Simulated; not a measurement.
# AlGaAs2 (zincblende [001] superlattice) (P-4m2): the gap up the ladder of methods

Wanted: a ladder of band gaps for AlGaAs2 (zincblende [001] superlattice) (P-4m2), from density functionals to G0W0.

Main program and level: unnamed code; density functionals, hybrids and G0W0, plane waves, PAW.

The structure was built from a prototype and need not be the compound's stable phase.

## 1. The starting structure

Symmetry: P-4m2, No. 115, tetragonal system. The conventional cell has a = 4.013 Å, b = 4.013 Å, c = 5.653 Å, α = 90.00°, β = 90.00°, γ = 90.00°. Nearest to Ga lie 4 As at 2.45 to 2.46 Å. Nearest to As lie 2 Al at 2.45 Å and 2 Ga at 2.45 Å. Nearest to Al lie 4 As at 2.45 Å. It derives from GaAs. Farther neighbours are not listed.

The structure was relaxed with PBEsol. The runs that relaxed it are not among those shown. The default PAW set here is soft_2. Its files were made with PBE.

## 2. PBEsol on the 6×6×4 mesh

Levels along a band path and on the mesh show where this functional puts the band edges.

This step: DFT, PBEsol, plane waves, PAW.

Contents of input.yaml:

```yaml
crystal:
  lattice:
    - [4.0128705491, 0.0, 0.0]
    - [0.0, 4.012877171, 0.0]
    - [0.0, 0.0, 5.6530816987]
  atoms:
    - { symbol: Ga, position: [0.0, 0.0, 0.1248676123] }
    - { symbol: As, position: [0.5, 0.0, 0.3750789282] }
    - { symbol: Al, position: [0.5, 0.5, 0.6248220763] }
    - { symbol: As, position: [0.0, 0.5, 0.8746038701] }
kpoints:
  mp_grid: { grid: [6, 6, 4] }
  band_path:
    path:
      - [[0.0, 0.0, 0.0], [0.5, 0.0, 0.0], [0.5, 0.5, 0.0], [0.0, 0.5, 0.0], [0.0, 0.0, 0.0], [0.0, 0.0, 0.5], [0.5, 0.0, 0.5], [0.5, 0.5, 0.5], [0.0, 0.5, 0.5], [0.0, 0.0, 0.5]]
      - [[0.5, 0.0, 0.0], [0.5, 0.0, 0.5]]
      - [[0.0, 0.5, 0.0], [0.0, 0.5, 0.5]]
      - [[0.5, 0.5, 0.0], [0.5, 0.5, 0.5]]
    npoints: 10
hamiltonian:
  xc: pbesol
scf:
  occupations: { method: fermi_dirac, width: 0.02 }
  n_extra_bands: 5
output:
  eigenvalues: true
  forces: true
  stress: true
  write_density: true
  write_potential: true
  elf: true
  volumetric_format: npy
```

Run with:

```bash
> dft run input.yaml --threads 3 --pin off --max-ram 92160MiB --backend cuda --events-out ev --progress --plain --runs-dir out --devices 1 --max-vram 13GiB  # rebuilt from the run's record
```

Numbers of over 12 decimals in the logs are rounded to 6 here.

The log of the run:

```text
scf.n_extra_bands = 5 over 23 filled bands (N_el = 46.0): the run solves 28 bands
GPUs: using 1 of 1 available (devices: 1).
Engine: dft, x86_64-unknown-linux-gnu
Pseudopotentials: kind: paw
Pseudopotential: Ga, paw, valence charge 13, recommended cutoff 420 eV (normal), Ga.paw
Pseudopotential: As, paw, valence charge 15, recommended cutoff 420 eV (normal), As.paw
Pseudopotential: Al, paw, valence charge 3, recommended cutoff 420 eV (normal), Al.paw
Functional definition: PBEsol
  exchange = pbesol_x
  correlation = pbesol_c
device memory: the entry about to start is reckoned to put 2.2 GiB on a device that reports 58.3 GiB free (of which the cap on the GPU budget leaves the run 13.0 GiB)
GPU FFT provider: cuFFT
GPU libraries: cuBLAS 13.8.2, cuFFT 12.4.0, cuSOLVER 12.3.4
Crystal: 4 atoms, lattice volume = 91.032 Å³
Basis set: ecut = 420 eV, 1787 PW (Γ), exchange–correlation on 54×54×80 points (8 copies of the dense FFT grid, shifted against one another)
Bands: 28, of which v1, the nominal top of the filled ones, is band 23 counted from 1 (22 counted from 0)
Symmetry: 4 space group operations
Space group: Pmm2 (ITA 25), of the structure as read, at distance tolerance 4.5e-5 Å
k-points: 48 of 144 (time reversal used)
Non-local potential: Ga, projectors of the file, l = 0: 2, l = 1: 2, l = 2: 3, l = 3: 1
Non-local potential: As, projectors of the file, l = 0: 2, l = 1: 2, l = 2: 3, l = 3: 1
Non-local potential: Al, projectors of the file, l = 0: 2, l = 1: 2, l = 2: 1
PAW form: soft (Blöchl's): semilocal exchange-correlation on the pseudo side does not see the compensation charge
PAW frozen core: Ga, regenerated for the run's functional, and the local potential with it (the file was generated under x = pbe(κ = 0.804, μ = 0.219515), c = pbe(β = 0.066725))
PAW frozen core: As, regenerated for the run's functional, and the local potential with it (the file was generated under x = pbe(κ = 0.804, μ = 0.219515), c = pbe(β = 0.066725))
PAW frozen core: Al, regenerated for the run's functional, and the local potential with it (the file was generated under x = pbe(κ = 0.804, μ = 0.219515), c = pbe(β = 0.066725))
PAW one-centre angular grid: Ga, 590 points (default); XC on 64 Gauss nodes
PAW one-centre angular grid: As, 590 points (default); XC on 64 Gauss nodes
PAW one-centre angular grid: Al, 110 points (default); XC on 64 Gauss nodes
Initial density: superposition of atomic densities (neutral atoms: chi_scale 0, normalization atom), corrected by the library's trained network
Initial wavefunctions: pseudopotential atomic-orbital guess
GPU buffer pool allocated for 29160 grid points (all kernels)
GPU transforms: local potential and band sums: pruned to the plane-wave sphere, on 27×27×40
Functional: x = pbesol(κ = 0.804, μ = 0.123457), c = pbesol(β = 0.046)
SCF iter   1: F=—  HF=-13895.277621 eV  |F-HF|=—  |Δ(HF+E_count)|=         —  Δρ=2.88e-3  dr2=1.28e-2  ethr=1.77e-3  ⟨swp⟩=7.3  Hψ=6148  notcnv=0
preconditioner: auto → Resta (q_TF=auto, 2.435 Å⁻¹)  ε∞=3.5  [insulator: Δε(μ)=0.991 eV  Ē_g=12.519 eV  σ=0.020 eV  W_gap=1.00  n_scr=20 (ndim 8)  ℏωp=19.8 eV  f_vac=0.036  D(μ)=0.00/eV (n_scr^D=0)  ε∞_Penn≈3.5]
SCF iter   2: F=—  HF=-13895.273139 eV  |F-HF|=—  |Δ(HF+E_count)|=   4.48e-3  Δρ=1.56e-3  dr2=3.60e-3  ethr=2.79e-5  ⟨swp⟩=2.9  Hψ=2975  notcnv=0
SCF iter   3: F=—  HF=-13895.272687 eV  |F-HF|=—  |Δ(HF+E_count)|=   4.51e-4  Δρ=4.87e-4  dr2=3.56e-4  ethr=7.83e-6  ⟨swp⟩=2.3  Hψ=2082  notcnv=0
SCF iter   4: F=—  HF=-13895.272752 eV  |F-HF|=—  |Δ(HF+E_count)|=   6.48e-5  Δρ=2.02e-4  dr2=5.06e-5  ethr=7.75e-7  ⟨swp⟩=2.0  Hψ=1968  notcnv=0
SCF iter   5: F=—  HF=-13895.272876 eV  |F-HF|=—  |Δ(HF+E_count)|=   1.24e-4  Δρ=1.09e-4  dr2=8.81e-6  ethr=1.10e-7  ⟨swp⟩=2.0  Hψ=1961  notcnv=0
SCF iter   6: F=—  HF=-13895.272886 eV  |F-HF|=—  |Δ(HF+E_count)|=   9.83e-6  Δρ=1.84e-5  dr2=2.87e-7  ethr=1.92e-8  ⟨swp⟩=2.0  Hψ=1961  notcnv=0
SCF iter   7: F=-13895.272886 eV  HF=-13895.272886 eV  |F-HF|=1.37e-8  |Δ(HF+E_count)|=   4.43e-7  Δρ=4.65e-6  dr2=1.56e-8  ethr=2.17e-10  ⟨swp⟩=8.3  Hψ=10568  notcnv=0
SCF 1 converged in 7 iterations: F = -13895.272886 eV  dr2 = 1.56e-8
[...]
device memory: the entry about to start is reckoned to put 1.3 GiB on a device that reports 58.1 GiB free (of which the cap on the GPU budget leaves the run 13.0 GiB)
NSCF: frozen V_eff on 124 k-points
SCF converged after 7 iterations
Free energy (F): -13895.272886 eV
Harris-Foulkes:  -13895.272886 eV  (|F-HF|=1.37e-8)
Internal energy: -13895.272886 eV  (E = F + TS)
E sigma→0 (E₀):  -13895.272886 eV
Fermi energy:    7.589155 eV
--- Per-component energies (eV) ---
  E_band       = -594.432667
  E_kinetic    = 345.865876
  E_local      = -6335.405577  (includes V_loc(G=0)·N_el)
  E_nonlocal   = -899.689608
  E_hartree    = 3247.414149
  E_xc         = -265.048069
  E_vxc        = -245.545088  (∫ρ·V_xc dr)
  E_paw        = -5991.302539  (= ΣΔE_a)
  E_vpaw       = 45.518609  (= ΣTr[D̂ρ^β])
  E_aug_tail   = -0.000126  (compensation charges beyond the density's cutoff)
  E_ewald      = -3999.921967
  E_core_change = 2.814974  (= ΣΔE_core)
  E_smearing   = -0.000000  (= −TS)
  E_closure    = 0.000000  (closes the sum)
  Σ components = -13895.272886   (vs F -13895.272886, Δ=0.00e0)
--- Forces (eV/Å), atoms counted from 1 ---
  atom   1  Ga     0.00000000     0.00000000    -0.00196093
  atom   2  As     0.00000000     0.00000000    -0.00071563
  atom   3  Al     0.00000000     0.00000000     0.00164112
  atom   4  As     0.00000000     0.00000000     0.00103458
  max |Σ_I F_I| component: 8.60e-7 eV/Å
--- Stress (GPa, compression-positive) ---
        0.000049       0.000000       0.000000
        0.000000      -0.000883       0.000000
        0.000000       0.000000      -0.001509
  P = ⅓ Tr σ = -0.0008 GPa (-0.008 kbar)
--- Band table (eV; the first three rows and the last of 48) ---
  k-point 0: bands = [... 19 lower, 4.6557, 7.0542, 7.0840, 7.0841, 8.0931, 8.4906, 9.1527, 11.0634, ... 1 higher]
  k-point 1: bands = [... 19 lower, 4.8901, 5.4410, 6.5126, 6.5128, 8.5383, 9.4242, 10.0376, 10.3863, ... 1 higher]
  k-point 2: bands = [... 19 lower, 5.4624, 5.4629, 5.6756, 5.6762, 9.0572, 9.4591, 10.5155, 10.5917, ... 1 higher]
  k-point 47: bands = [... 19 lower, 3.6416, 3.8193, 4.0016, 4.0017, 11.5014, 11.5022, 11.9003, 12.5089, ... 1 higher]
```

It took 6.6 s on 1 × NVIDIA H100 80GB HBM3 (shared by 6 runs) with 3 threads of AMD EPYC 7R13 (Zen 3), shared host; peak memory 0.96 GiB.

The column dr2 measures how far the density is from self-consistency, as an energy; F and HF (Harris–Foulkes) agree once it is small.

Numbers from this step:

```yaml
pressure: -7.81e-4 GPa
filled_bands: 23
gap: 1.009 eV
valence_top_at: Γ
conduction_bottom_at: Γ
least_direct_gap: 1.009 eV
```

Over mesh and path the gap is 1.009 eV, direct, at k = Γ.

## 3. PBEsol+SOC on the 6×6×4 mesh

This run has two-component orbitals with spin-orbit coupling.

This step: DFT, PBEsol with spin-orbit coupling, plane waves, PAW.

input.yaml, the sections that differ from step 2:

```yaml
kpoints:
  mp_grid: { grid: [6, 6, 4] }
  band_path:
    path:
      - [0.0, 0.0, 0.0]
      - [0.5, 0.0, 0.0]
      - [0.5, 0.5, 0.0]
      - [0.0, 0.5, 0.0]
      - [0.0, 0.0, 0.5]
      - [0.5, 0.0, 0.5]
      - [0.5, 0.5, 0.5]
      - [0.0, 0.5, 0.5]
    npoints: 1
scf:
  occupations: { method: fermi_dirac, width: 0.02 }
  n_extra_bands: 10
magnetization:
  noncollinear: true
  spin_orbit: true
output:
  eigenvalues: true
  forces: true
  stress: true
# crystal, hamiltonian: as in step 2
```

The log of the run:

```text
[...]
GPUs: using 1 of 1 available (devices: 1).
[...]
non-collinear run that drives no moment, with spin-orbit: no starting moment large enough to seed its density (crystal.atoms[].spin), no starting occupations that ask for one, no magnetisation constraint and no magnetic field, so the semilocal B_xc is pinned to zero
[...]
GPU FFT provider: cuFFT
GPU libraries: cuBLAS 13.8.2, cuFFT 12.4.0, cuSOLVER 12.3.4
Crystal: 4 atoms, lattice volume = 91.032 Å³
Basis set: ecut = 420 eV, 1787 PW (Γ), exchange–correlation on 54×54×80 points (8 copies of the dense FFT grid, shifted against one another)
Bands: 56, of which v1, the nominal top of the filled ones, is band 46 counted from 1 (45 counted from 0)
Symmetry: 4 space group operations + 4 with time reversal
[...]
k-points: 48 of 144 (time reversal used)
[...]
--- Forces (eV/Å), atoms counted from 1 ---
  atom   1  Ga     0.00000000     0.00000000    -0.00195809
  atom   2  As     0.00000000     0.00000000    -0.00108829
  atom   3  Al     0.00000000     0.00000000     0.00164254
  atom   4  As     0.00000000     0.00000000     0.00140518
  max |Σ_I F_I| component: 1.34e-6 eV/Å
--- Stress (GPa, compression-positive) ---
       -0.005622       0.000000       0.000000
        0.000000      -0.006537       0.000000
        0.000000       0.000000      -0.006451
  P = ⅓ Tr σ = -0.0062 GPa (-0.062 kbar)
--- Band table (eV; the first three rows and the last of 48) ---
  k-point 0: bands = [... 42 lower, 7.1672, 7.1672, 7.1880, 7.1880, 8.0946, 8.0946, 8.4905, 8.4905, ... 6 higher]
  k-point 1: bands = [... 42 lower, 6.4329, 6.4329, 6.5950, 6.5950, 8.5383, 8.5383, 9.4244, 9.4244, ... 6 higher]
  k-point 2: bands = [... 42 lower, 5.6149, 5.6149, 5.7435, 5.7435, 9.0570, 9.0570, 9.4582, 9.4582, ... 6 higher]
  k-point 47: bands = [... 42 lower, 4.0010, 4.0010, 4.0144, 4.0144, 11.4874, 11.4874, 11.4999, 11.4999, ... 6 higher]
[key lines of the parts left out:]
SCF converged after 8 iterations
Magnetization: |M| = 0.0000 μB,  M = (+0.0000, +0.0000, +0.0000) μB
Free energy (F): -13895.592480 eV
Fermi energy:    7.636538 eV
```

Elapsed: 10 s, on 1 × NVIDIA H100 80GB HBM3 (shared by 6 runs) with 3 threads; peak memory 1 GiB; 17 s of CPU time.

Numbers from this step:

* pressure: -0.006203 GPa
* gap: 0.9066 eV
* valence top at: Γ
* conduction bottom at: Γ
* least direct gap: 0.9066 eV

Over mesh and listed points the gap is 0.907 eV, direct, at k = Γ. PBEsol+SOC against PBEsol: 0.907 − 1.009 = −0.102 eV, with the same mesh, set of files (read in its fully relativistic form for the spin-orbit run) and cutoff, and both edges at the same k points. The spin-orbit run sees mesh and listed points alone, so its gap is an upper bound: the coupling can move an edge off these points, the more so as this crystal has no centre of inversion, and the change over the zone, its sign included where it is small, is not known.

## 4. HSE06 on the 4×4×4 mesh

HSE06 mixes in a quarter of exact exchange at short range.

This step: DFT, HSE06, plane waves, PAW.

input.yaml, as its differences from that of step 3:

```diff
@@ -11,3 +11,3 @@
 kpoints:
-  mp_grid: { grid: [6, 6, 4] }
+  mp_grid: { grid: [4, 4, 4] }
   band_path:
@@ -24,12 +24,11 @@
 hamiltonian:
-  xc: pbesol
+  xc: hse06
 scf:
-  occupations: { method: fermi_dirac, width: 0.02 }
-  n_extra_bands: 10
-magnetization:
-  noncollinear: true
-  spin_orbit: true
+  occupations: { method: fixed }
+  n_extra_bands: 5
 output:
   eigenvalues: true
-  forces: true
-  stress: true
+  write_density: true
+  write_potential: true
+  elf: true
+  volumetric_format: npy
```

The log of the run:

```text
[...]
GPUs: using 1 of 1 available (devices: 1).
[...]
davidson cushion auto → on  (no smearing: the cushion is to keep the highest requested band from converging to the state above it; pin scf.eigensolver.cushion to override)
[...]
GPU FFT provider: cuFFT
GPU libraries: cuBLAS 13.8.2, cuFFT 12.4.0, cuSOLVER 12.3.4
Crystal: 4 atoms, lattice volume = 91.032 Å³
Basis set: ecut = 420 eV, 1787 PW (Γ)
[...]
Fermi energy:    6.774758 eV
[...]
--- Band table (eV; the first three rows and the last of 27) ---
  k-point 0: bands = [... 19 lower, 4.1290, 6.7701, 6.7702, 6.7748, 8.7251, 8.9063, 9.6563, 11.6184, ... 1 higher]
  k-point 1: bands = [... 19 lower, 4.3887, 5.1753, 6.1673, 6.1675, 8.9857, 9.9244, 10.6447, 10.9207, ... 1 higher]
  k-point 2: bands = [... 19 lower, 5.0177, 5.0185, 5.2604, 5.2613, 9.5498, 9.9281, 11.1243, 11.1798, ... 1 higher]
  k-point 26: bands = [... 19 lower, 3.1033, 3.2318, 3.4885, 3.4887, 12.0428, 12.0437, 12.6586, 13.2066, ... 1 higher]
[key lines of the parts left out:]
Free energy (F): -14037.837607 eV
```

It took 22 s on 1 × NVIDIA H100 80GB HBM3 (shared by 6 runs) with 3 threads; peak memory 1.2 GiB; 28 s of CPU time.

This step gave:

| Item | Value |
| --- | --- |
| gap | 1.876 eV |
| valence top at | Γ |
| conduction bottom at | T |
| least direct gap | 1.950 eV |
| exact-exchange fraction | 0.25 |

Over mesh and listed points the gap is 1.876 eV, from k = Γ to k = (0.000, 0.500, 0.500). The least direct gap found is 1.950 eV, at k = Γ. HSE06 against PBEsol: 1.876 − 1.009 = +0.867 eV. The runs also differ in mesh (6×6×4 and 4×4×4), and the conduction bottom lies at another k point, so how much of this comes from the functional alone is not known.

## 5. G0W0@PBEsol, 4×4×4 mesh, 271 empty bands, screening to 120 eV

G0W0 replaces the xc potential by a self-energy built once from the orbitals of the start. Levels are corrected in the window of bands that the input names, at points of the mesh.

This step: G0W0 on PBEsol, plane waves, PAW.

Contents of input.yaml:

```yaml
crystal:
  lattice:
    - [4.0128705491, 0.0, 0.0]
    - [0.0, 4.012877171, 0.0]
    - [0.0, 0.0, 5.6530816987]
  atoms:
    - { symbol: Ga, position: [0.0, 0.0, 0.1248676123] }
    - { symbol: As, position: [0.5, 0.0, 0.3750789282] }
    - { symbol: Al, position: [0.5, 0.5, 0.6248220763] }
    - { symbol: As, position: [0.0, 0.5, 0.8746038701] }
kpoints:
  mp_grid: { grid: [4, 4, 4] }
hamiltonian:
  xc: pbesol
scf:
  occupations: { method: fixed }
gw:
  n_empty_bands: 271
  ecut_chi: 120.0
  qp_bands: [v2, c2]
  qp_kpoints: band_edges
  screening: { model: contour_deformation }
```

The log of the run:

```text
GPUs: using 1 of 1 available (devices: 1).
[...]
GPU FFT provider: cuFFT
GPU libraries: cuBLAS 13.8.2, cuFFT 12.4.0, cuSOLVER 12.3.4
Crystal: 4 atoms, lattice volume = 91.032 Å³
Basis set: ecut = 420 eV, 1787 PW (Γ)
Bands: 28, of which v1, the nominal top of the filled ones, is band 23 counted from 1 (22 counted from 0)
[... 1 set-up line as in the run before ...]
[...]
k-points: 27 of 64 (time reversal used)
[...]
1    25      9.4292    -7.4178    -4.0067   -11.5791  0.7693     9.5844     9.5839  root
[...]
24    22      4.6883   -15.4176     1.9934   -12.8817  0.7329     4.1346     4.1459  root
    24    23      4.7161   -15.3593     2.0949   -12.6888  0.7309     4.1276     4.1406  root
    24    24      8.4492    -6.1300    -3.7026    -9.8934  0.7796     8.5101     8.5101  root
    24    25      8.4505    -6.1292    -3.7028    -9.8929  0.7796     8.5114     8.5113  root
[key lines of the parts left out:]
SCF converged after 7 iterations
Free energy (F): -13895.182177 eV
Fermi energy:    7.099142 eV
```

The job ended after 23 s (1 × NVIDIA H100 80GB HBM3 (shared by 6 runs) with 3 threads; peak memory 1.6 GiB).

This step gave:

- bands summed: 294
- RPA ε∞ on this mesh (eigenvalues): 17.21, 20.60, 20.61
- plane waves in the screening matrix: 263
- G0W0 gap over the corrected points: 1.772 eV
- k of the valence top: 0, 0, 0
- k of the conduction bottom: 0, -0.5, -0.5
- starting gap on the mesh: 1.002 eV
- Z at the valence top: 0.7596
- Z at the conduction bottom: 0.7737
- least direct G0W0 gap over the corrected points: 1.867 eV

Over 10 of 27 irreducible mesh points the G0W0 gap is 1.772 eV, from k = Γ to k = (0.000, -0.500, -0.500). The PBEsol gap of this run on the mesh is 1.002 eV. Other states bound it: the two that bound the G0W0 gap lie 1.012 eV apart in PBEsol, so state for state the correction is 1.772 − 1.012 = +0.760 eV, while gap against gap it is 1.772 − 1.002 = +0.770 eV.

## 6. Gap and time by level

Each gap is the least one over the points named; times are wall times on shared hosts, not benchmarks. A G0W0 time includes the run's own self-consistent start. Runs with listed points see these and the mesh alone, so an edge that moves elsewhere is missed. Rows marked * are further runs, not shown as steps, whose inputs differ from the G0W0 step on the same start in the columns given; solver thresholds can differ too. Symmetry makes (0.000, 0.500, 0.500) and (0.000, -0.500, -0.500) one point.

```csv
level,mesh,"files, cutoff","bands summed, screening",points,gap (eV),valence top,conduction bottom,least direct gap (eV),time
PBEsol,6×6×4,"soft_2 PAW, 420 eV",-,mesh and path,1.009,Γ,Γ,1.009,6.6 s
PBEsol+SOC,6×6×4,"soft_2 PAW, 420 eV",-,mesh and listed points,0.907,Γ,Γ,0.907,10 s
HSE06,4×4×4,"soft_2 PAW, 420 eV",-,mesh and listed points,1.876,Γ,"(0.000, 0.500, 0.500)",1.950,22 s
G0W0@PBEsol*,4×4×4,"soft_2 PAW, 420 eV","91, 48 eV",12 of 27 irreducible mesh points,1.616,Γ,"(-0.500, -0.500, 0.000)",1.664,14 s
G0W0@PBEsol,4×4×4,"soft_2 PAW, 420 eV","294, 120 eV",10 of 27 irreducible mesh points,1.772,Γ,"(0.000, -0.500, -0.500)",1.867,23 s
```

## 7. Results

* PBEsol, over mesh and path: 1.009 eV
* PBEsol+SOC, over mesh and listed points: 0.907 eV
* HSE06, over mesh and listed points: 1.876 eV
* G0W0@PBEsol (294 bands, 4×4×4), over 10 of 27 irreducible mesh points: 1.772 eV
* known limits: finite bands, screening cutoff and k mesh; no spin-orbit coupling in G0W0; d shells not analysed

The rows run from 0.907 eV (PBEsol+SOC) to 1.876 eV (HSE06). They differ in mesh, bands and screening cutoff of G0W0 and the points over which the gap was sought as well as in level, so only pairs that share these are like for like. PBEsol+SOC against PBEsol: 0.907 − 1.009 = −0.102 eV, with the same mesh, set of files (read in its fully relativistic form for the spin-orbit run) and cutoff, and both edges at the same k points. The spin-orbit run sees mesh and listed points alone, so its gap is an upper bound: the coupling can move an edge off these points, the more so as this crystal has no centre of inversion, and the change over the zone, its sign included where it is small, is not known. G0W0@PBEsol (294 bands, 4×4×4) moves the gap of its own start on the mesh by 1.772 − 1.002 = +0.770 eV, with other states at the edges (they lie 1.012 eV apart at the start). Both edges that PBEsol shows over mesh and path lie at k points where levels were corrected. G0W0 has the conduction bottom at another k point than that. Levels at other points were not corrected, so a lower G0W0 gap elsewhere in the zone is not ruled out. What spin-orbit coupling does to the G0W0 levels was not computed, so no sum with the G0W0 gap is formed. For G0W0@PBEsol: from 91 bands and 48 eV to 294 bands and 120 eV the gap moves by 1.772 − 1.616 = +0.156 eV; bands and screening cutoff rise together, so their parts are not told apart. The states that bound the gap change along the series, so no limit is drawn and it is not known. The G0W0 runs are scalar-relativistic. One-shot GW is known to converge slowly in bands for compounds with shallow d shells. The cell holds Ga; the filling of the d shell and its place against the gap were not analysed here. No pair of G0W0 runs that differ in the mesh alone is shown (4×4×4 is a supercell whose nearest images lie 16 Å apart), so the error from the mesh is not known here. G0W0 is shown with one set of atomic data (soft_2 PAW), so the error from the files is not known here.

[Paths, hosts, dates, memory and timing lines, banners, echoed tables and standing remarks are left out of the program output.]

[Logs are printed without paths, hosts, clocks, repeated set-up lines and the standing remarks that a program may print on its own settings, such as how far it seeks lower states.]

[Runs of the session that timed out or met a known fault of the program may be left out.]

[Cells called generated may have been cut or substituted from an entry of the Crystallography Open Database or the Materials Project.]

[Hosts, paths, dates, database ids (printed as entryN), source tags and the programs' standing remarks are cut or masked in the printed files.]

[Where an RPA ε∞ is given, it is that of the G0W0 mesh and is not shown converged in it. Names of k-points follow the symmetry that the program found, which can be lower than the space group named. Band edges on a path are those of the sampled points; other points can move an edge, and change direct to indirect where valleys lie close.]

[Hybrid gaps are those of their k-mesh and are not shown converged in it.]
